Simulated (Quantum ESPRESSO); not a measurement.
# O on fcc sites of Ni(111): a series in the coverage, part 3 of 11

Wanted: a table for O on fcc sites of Ni(111) against the coverage, and what can be fitted to it.

Quantum ESPRESSO 7.5; plane-wave DFT, PBE, GBRV ultrasoft pseudopotentials.

So far. Step 2 (Relaxing cell and ions of the reference):  The last row is no step: it is a fresh SCF in the final cell with a new plane-wave basis, +0 meV from the row before.

### 4. Relaxation with pw.x of the reference

The free molecule gives the reference for adsorption energies.

System of this step: O2 molecule in a box. The cell holds 2 atoms: 2 O. Its edges and angles: a = 11.000 Å, b = 11.500 Å, c = 13.000 Å, α = 90.0°, β = 90.0°, γ = 90.0°. Vacuum lies along a, b and c.

The input, ref.gas.in:

```
&control
  prefix = 'ref.gas'
  outdir = './out'
  pseudo_dir = './pseudo'
  nstep = 40
  forc_conv_thr = 0.001
  calculation = 'relax'
/
&system
  ibrav = 0
  nat = 2
  ntyp = 1
  ecutwfc = 40
  ecutrho = 200
  occupations = 'smearing'
  smearing = 'gaussian'
  degauss = 0.002
  nspin = 2
  starting_magnetization(1) = 0.5
/
&electrons
  conv_thr = 1e-07
  mixing_beta = 0.4
  electron_maxstep = 120
/
&ions
/
ATOMIC_SPECIES
  O   15.9990  o_pbe_v1.2.uspp.F.UPF
CELL_PARAMETERS angstrom
  11.00000000000000 0.00000000000000 0.00000000000000
  0.00000000000000 11.50000000000000 0.00000000000000
  0.00000000000000 0.00000000000000 13.00000000000000
ATOMIC_POSITIONS crystal
  O   0.500000000000 0.500000000000 0.452692307692
  O   0.500000000000 0.500000000000 0.547307692308
K_POINTS automatic
  1 1 1 0 0 0
```

Started as:

```sh
$ OMP_NUM_THREADS=1 mpirun -n 16 pw.x -nk 1 -in ref.gas.in > ref.gas.out
```

Log:

```text
[banner, memory and clock lines left out]
Program PWSCF v.7.5 starts

          URL

     Message from routine setup:
     using ibrav=0 with symmetry is DISCOURAGED, use correct ibrav instead

     bravais-lattice index     =            0
     lattice parameter (alat)  =      20.7870  a.u.
     unit-cell volume          =   11097.6361 (a.u.)^3
     number of atoms/cell      =            2
     number of atomic types    =            1
     number of electrons       =        12.00
     number of Kohn-Sham states=           10
     kinetic-energy cutoff     =      40.0000  Ry
     charge density cutoff     =     200.0000  Ry
     scf convergence threshold =      1.0E-07
     mixing beta               =       0.4000
     number of iterations used =            8  plain     mixing
     energy convergence thresh.=      1.0E-04
     force convergence thresh. =      1.0E-03
     Exchange-correlation= SLA  PW   PBE  PBE
                           (   1   4   3   4   0   0   0)
     nstep                     =           40

     celldm(1)=  20.786987  celldm(2)=   0.000000  celldm(3)=   0.000000
     celldm(4)=   0.000000  celldm(5)=   0.000000  celldm(6)=   0.000000

     crystal axes: (cart. coord. in units of alat)
               a(1) = (   1.000000   0.000000   0.000000 )
               a(2) = (   0.000000   1.045455   0.000000 )
               a(3) = (   0.000000   0.000000   1.181818 )

     reciprocal axes: (cart. coord. in units 2 pi/alat)
               b(1) = (  1.000000  0.000000  0.000000 )
               b(2) = (  0.000000  0.956522  0.000000 )
               b(3) = (  0.000000  0.000000  0.846154 )

     PseudoPot. # 1 for O  read from file:
     ./pseudo/o_pbe_v1.2.uspp.F.UPF
     Pseudo is Ultrasoft + core correction, Zval =  6.0
     Generated by new atomic code, or converted to UPF format
     Using radial grid of  737 points,  5 beta functions with:
                l(1) =   0
                l(2) =   0
                l(3) =   1
                l(4) =   1
                l(5) =   2
     Q(r) pseudized with  8 coefficients,  rinner =    0.900   0.900   0.900
                                                       0.900   0.900

     atomic species   valence    mass     pseudopotential
     O                 6.00    15.99900     O ( 1.00)

     Starting magnetic structure
     atomic species   magnetization
     O               0.500

      8 Sym. Ops., with inversion, found

   Cartesian axes

     site n.     atom                  positions (alat units)
         1        O      tau(   1) = (   0.5000000   0.5227273   0.5350000  )
         2        O      tau(   2) = (   0.5000000   0.5227273   0.6468182  )

     number of k points=     1  Gaussian smearing, width (Ry)=  0.0020
                       cart. coord. in units 2pi/alat
        k(    1) = (   0.0000000   0.0000000   0.0000000), wk =   1.0000000

     Dense  grid:   530123 G-vectors     FFT dimensions: (  96, 100, 120)

     Smooth grid:   379275 G-vectors     FFT dimensions: (  90,  90, 100)

     Generating pointlists ...
     new r_m :   0.0461 (alat units)  0.9588 (a.u.) for type    1

     Initial potential from superposition of free atoms

     starting charge      12.0000, renormalised to      12.0000

     negative rho (up, down):  7.803E-04 2.601E-04
     Starting wfcs are    8 randomized atomic wfcs +    2 random wfcs

     per-process dynamical memory:    31.4 Mb

     Self-consistent Calculation

     iteration #  1     ecut=    40.00 Ry     beta= 0.40
     Davidson diagonalization with overlap
     ethr =  1.00E-02,  avg # of iterations =  7.0

     negative rho (up, down):  1.289E-03 5.000E-04

     total energy              =     -64.20720628 Ry
     estimated scf accuracy    <       0.18699980 Ry

     total magnetization       =     2.00 Bohr mag/cell
     absolute magnetization    =     2.09 Bohr mag/cell

     iteration #  2     ecut=    40.00 Ry     beta= 0.40
     Davidson diagonalization with overlap
     ethr =  1.56E-03,  avg # of iterations =  1.0

     negative rho (up, down):  2.912E-03 9.697E-04

     total energy              =     -64.30095435 Ry
     estimated scf accuracy    <       0.06337020 Ry

     total magnetization       =     2.00 Bohr mag/cell
     absolute magnetization    =     2.07 Bohr mag/cell

     iteration #  3     ecut=    40.00 Ry     beta= 0.40
     Davidson diagonalization with overlap
     ethr =  5.28E-04,  avg # of iterations =  5.0

     negative rho (up, down):  2.765E-03 1.002E-03

     total energy              =     -64.30669347 Ry
     estimated scf accuracy    <       0.00218170 Ry

     total magnetization       =     2.00 Bohr mag/cell
     absolute magnetization    =     2.06 Bohr mag/cell

     iteration #  4     ecut=    40.00 Ry     beta= 0.40
     Davidson diagonalization with overlap
     ethr =  1.82E-05,  avg # of iterations = 10.0

     negative rho (up, down):  2.593E-03 1.018E-03

     total energy              =     -64.30698854 Ry
     estimated scf accuracy    <       0.00004201 Ry

     total magnetization       =     2.00 Bohr mag/cell
     absolute magnetization    =     2.06 Bohr mag/cell

     iteration #  5     ecut=    40.00 Ry     beta= 0.40
     Davidson diagonalization with overlap
     ethr =  3.50E-07,  avg # of iterations =  4.0

     negative rho (up, down):  2.558E-03 1.046E-03

     total energy              =     -64.30702101 Ry
     estimated scf accuracy    <       0.00000531 Ry

     total magnetization       =     2.00 Bohr mag/cell
     absolute magnetization    =     2.06 Bohr mag/cell

     iteration #  6     ecut=    40.00 Ry     beta= 0.40
     Davidson diagonalization with overlap
     ethr =  4.43E-08,  avg # of iterations =  2.0

     negative rho (up, down):  2.570E-03 1.072E-03

     total energy              =     -64.30702614 Ry
     estimated scf accuracy    <       0.00000093 Ry

     total magnetization       =     2.00 Bohr mag/cell
     absolute magnetization    =     2.06 Bohr mag/cell

     iteration #  7     ecut=    40.00 Ry     beta= 0.40
     Davidson diagonalization with overlap
     ethr =  7.76E-09,  avg # of iterations =  2.0

     negative rho (up, down):  2.655E-03 1.116E-03

     Magnetic moment per site  (integrated on atomic sphere of radius R)
     atom   1 (R=0.046)  charge=  2.9869  magn=  0.5797
     atom   2 (R=0.046)  charge=  2.9869  magn=  0.5797

     End of self-consistent calculation

 ------ SPIN UP ------------

          k = 0.0000 0.0000 0.0000 ( 47391 PWs)   bands (ev):

   -32.3554 -20.5777 -13.4161 -13.2716 -13.2716  -6.8948  -6.8947  -0.4635
[...]
total magnetization       =     2.00 Bohr mag/cell
     absolute magnetization    =     2.05 Bohr mag/cell

     iteration #  2     ecut=    40.00 Ry     beta= 0.40
     Davidson diagonalization with overlap
     ethr =  1.90E-06,  avg # of iterations =  2.0

     negative rho (up, down):  2.509E-03 1.333E-03

     total energy              =     -64.30682344 Ry
     estimated scf accuracy    <       0.00002666 Ry

     total magnetization       =     2.00 Bohr mag/cell
     absolute magnetization    =     2.05 Bohr mag/cell

     iteration #  3     ecut=    40.00 Ry     beta= 0.40
     Davidson diagonalization with overlap
     ethr =  2.22E-07,  avg # of iterations =  2.0

     negative rho (up, down):  2.590E-03 1.194E-03

     total energy              =     -64.30682872 Ry
     estimated scf accuracy    <       0.00000441 Ry

     total magnetization       =     2.00 Bohr mag/cell
     absolute magnetization    =     2.05 Bohr mag/cell

     iteration #  4     ecut=    40.00 Ry     beta= 0.40
     Davidson diagonalization with overlap
     ethr =  3.67E-08,  avg # of iterations =  2.0

     negative rho (up, down):  2.586E-03 1.166E-03

     total energy              =     -64.30682996 Ry
     estimated scf accuracy    <       0.00000014 Ry

     total magnetization       =     2.00 Bohr mag/cell
     absolute magnetization    =     2.05 Bohr mag/cell

     iteration #  5     ecut=    40.00 Ry     beta= 0.40
     Davidson diagonalization with overlap
     ethr =  1.16E-09,  avg # of iterations =  2.5

     negative rho (up, down):  2.601E-03 1.164E-03

     Magnetic moment per site  (integrated on atomic sphere of radius R)
     atom   1 (R=0.046)  charge=  2.9314  magn=  0.5689
     atom   2 (R=0.046)  charge=  2.9314  magn=  0.5689

     End of self-consistent calculation

 ------ SPIN UP ------------

          k = 0.0000 0.0000 0.0000 ( 47391 PWs)   bands (ev):

   -32.6792 -20.4509 -13.4600 -13.4086 -13.4086  -6.7656  -6.7655  -0.4638
     0.3482   0.3961

 ------ SPIN DOWN ----------

          k = 0.0000 0.0000 0.0000 ( 47391 PWs)   bands (ev):

   -31.4826 -18.5952 -12.4814 -11.4792 -11.4792  -4.3622  -4.3622  -0.3845
     0.4633   0.4801

     the Fermi energy is    -5.5672 ev

!    total energy              =     -64.30683073 Ry
     estimated scf accuracy    <       0.00000003 Ry
     smearing contrib. (-TS)   =      -0.00000000 Ry
     internal energy E=F+TS    =     -64.30683073 Ry

     The total energy is F=E-TS. E is the sum of the following terms:
     one-electron contribution =    -130.43668169 Ry
     hartree contribution      =      67.09925460 Ry
     xc contribution           =     -14.21738498 Ry
     ewald contribution        =      13.24798135 Ry

     total magnetization       =     2.00 Bohr mag/cell
     absolute magnetization    =     2.05 Bohr mag/cell

     convergence has been achieved in   5 iterations

     negative rho (up, down):  2.601E-03 1.164E-03

     Forces acting on atoms (cartesian axes, Ry/au):

     atom    1 type  1   force =     0.00000000    0.00000000   -0.02923837
     atom    2 type  1   force =     0.00000000    0.00000000    0.02923837

     Total force =     0.041349     Total SCF correction =     0.000400
     Energy error            =      2.0E-04 Ry
     Gradient error          =      2.9E-02 Ry/Bohr

     number of scf cycles    =   2
     number of bfgs steps    =   1

     energy             old  =     -64.3070266602 Ry
     energy             new  =     -64.3068307291 Ry

     CASE: energy            _new > energy            _old

     new trust radius        =       0.0052377772 bohr
     new conv_thr            =       0.0000001000 Ry

ATOMIC_POSITIONS (crystal)
O                0.5000000000        0.5000000000        0.4529055163
O                0.5000000000        0.5000000000        0.5470944837

     XML data file
     NEW-OLD atomic charge density approx. for the potential

     negative rho (up, down):  1.608E-03 1.697E-03
     Generating pointlists ...

     per-process dynamical memory:    36.6 Mb

     Self-consistent Calculation

     iteration #  1     ecut=    40.00 Ry     beta= 0.40
     Davidson diagonalization with overlap
     ethr =  1.00E-06,  avg # of iterations =  4.0

     negative rho (up, down):  2.248E-03 1.466E-03

     total energy              =     -64.30709568 Ry
     estimated scf accuracy    <       0.00009848 Ry

     total magnetization       =     2.00 Bohr mag/cell
     absolute magnetization    =     2.05 Bohr mag/cell

     iteration #  2     ecut=    40.00 Ry     beta= 0.40
     Davidson diagonalization with overlap
     ethr =  8.21E-07,  avg # of iterations =  2.0

     negative rho (up, down):  2.415E-03 1.242E-03

     total energy              =     -64.30710647 Ry
     estimated scf accuracy    <       0.00001138 Ry

     total magnetization       =     2.00 Bohr mag/cell
     absolute magnetization    =     2.05 Bohr mag/cell

     iteration #  3     ecut=    40.00 Ry     beta= 0.40
     Davidson diagonalization with overlap
     ethr =  9.49E-08,  avg # of iterations =  2.0

     negative rho (up, down):  2.566E-03 1.117E-03

     total energy              =     -64.30710798 Ry
     estimated scf accuracy    <       0.00000191 Ry

     total magnetization       =     2.00 Bohr mag/cell
     absolute magnetization    =     2.05 Bohr mag/cell

     iteration #  4     ecut=    40.00 Ry     beta= 0.40
     Davidson diagonalization with overlap
     ethr =  1.59E-08,  avg # of iterations =  2.0

     negative rho (up, down):  2.639E-03 1.133E-03

     Magnetic moment per site  (integrated on atomic sphere of radius R)
     atom   1 (R=0.046)  charge=  2.9245  magn=  0.5692
     atom   2 (R=0.046)  charge=  2.9245  magn=  0.5692

     End of self-consistent calculation

 ------ SPIN UP ------------

          k = 0.0000 0.0000 0.0000 ( 47391 PWs)   bands (ev):

   -32.4646 -20.5313 -13.4291 -13.3164 -13.3164  -6.8479  -6.8479  -0.4636
     0.3385   0.3965

 ------ SPIN DOWN ----------

          k = 0.0000 0.0000 0.0000 ( 47391 PWs)   bands (ev):

   -31.2575 -18.6769 -12.4610 -11.3852 -11.3852  -4.4467  -4.4466  -0.3855
     0.4574   0.4791

     the Fermi energy is    -5.5277 ev

!    total energy              =     -64.30710860 Ry
     estimated scf accuracy    <       0.00000006 Ry
     smearing contrib. (-TS)   =      -0.00000000 Ry
     internal energy E=F+TS    =     -64.30710860 Ry

     The total energy is F=E-TS. E is the sum of the following terms:
     one-electron contribution =    -129.95666414 Ry
     hartree contribution      =      66.86516194 Ry
     xc contribution           =     -14.19890742 Ry
     ewald contribution        =      12.98330102 Ry

     total magnetization       =     2.00 Bohr mag/cell
     absolute magnetization    =     2.05 Bohr mag/cell

     convergence has been achieved in   4 iterations

     negative rho (up, down):  2.639E-03 1.133E-03

     Forces acting on atoms (cartesian axes, Ry/au):

     atom    1 type  1   force =     0.00000000    0.00000000    0.00059250
     atom    2 type  1   force =     0.00000000    0.00000000   -0.00059250

     Total force =     0.000838     Total SCF correction =     0.000736
     SCF correction compared to forces is large: reduce conv_thr to get better values
     Energy error            =      8.2E-05 Ry
     Gradient error          =      5.9E-04 Ry/Bohr

     bfgs converged in   3 scf cycles and   1 bfgs steps
     (criteria: energy <  1.0E-04 Ry, force <  1.0E-03 Ry/Bohr)

     End of BFGS Geometry Optimization

     Final energy             =     -64.3071085991 Ry

     File ./out/ref.gas.bfgs deleted, as requested
Begin final coordinates

ATOMIC_POSITIONS (crystal)
O                0.5000000000        0.5000000000        0.4529055163
O                0.5000000000        0.5000000000        0.5470944837
End final coordinates

     XML data file, charge density, pseudopotentials, collected wavefunctions

                                        0.00s GPU  (     144 calls)
```

The job ended after 7.3 s (16 MPI ranks of Arm Neoverse V2, shared host; peak memory 1.5 GiB; 1.9 min of CPU time).

Step by step:

| step | energy less that of the first step (eV) | largest force (eV/Å) |
| --- | --- | --- |
| 1 | 0.0000 | 0.3863 |
| 2 | 0.0027 | 0.7517 |
| 3 | -0.0011 | 0.0152 |

Read from the output:

| Property | Result |
| --- | --- |
| free energy | -874.9428 eV |
| Fermi energy | -5.528 eV |
| magnetization | 2 μB |
| absolute magnetization | 2.05 μB |
| site moments | 0.5692, 0.5692 μB |

(Part 3 of 11 ends here.)

[Logs are printed without paths, hosts, clocks, repeated set-up lines and the standing remarks that a program may print on its own settings, such as how far it seeks lower states.]

[Hosts, paths, dates, database ids (printed as entryN), source tags and the programs' standing remarks are cut or masked in the printed files.]

[Maps of the electrostatic potential energy from the unnamed code leave out the sawtooth potential of an applied field or a dipole correction, so their vacuum need not be flat; planar profiles and work functions include it.]
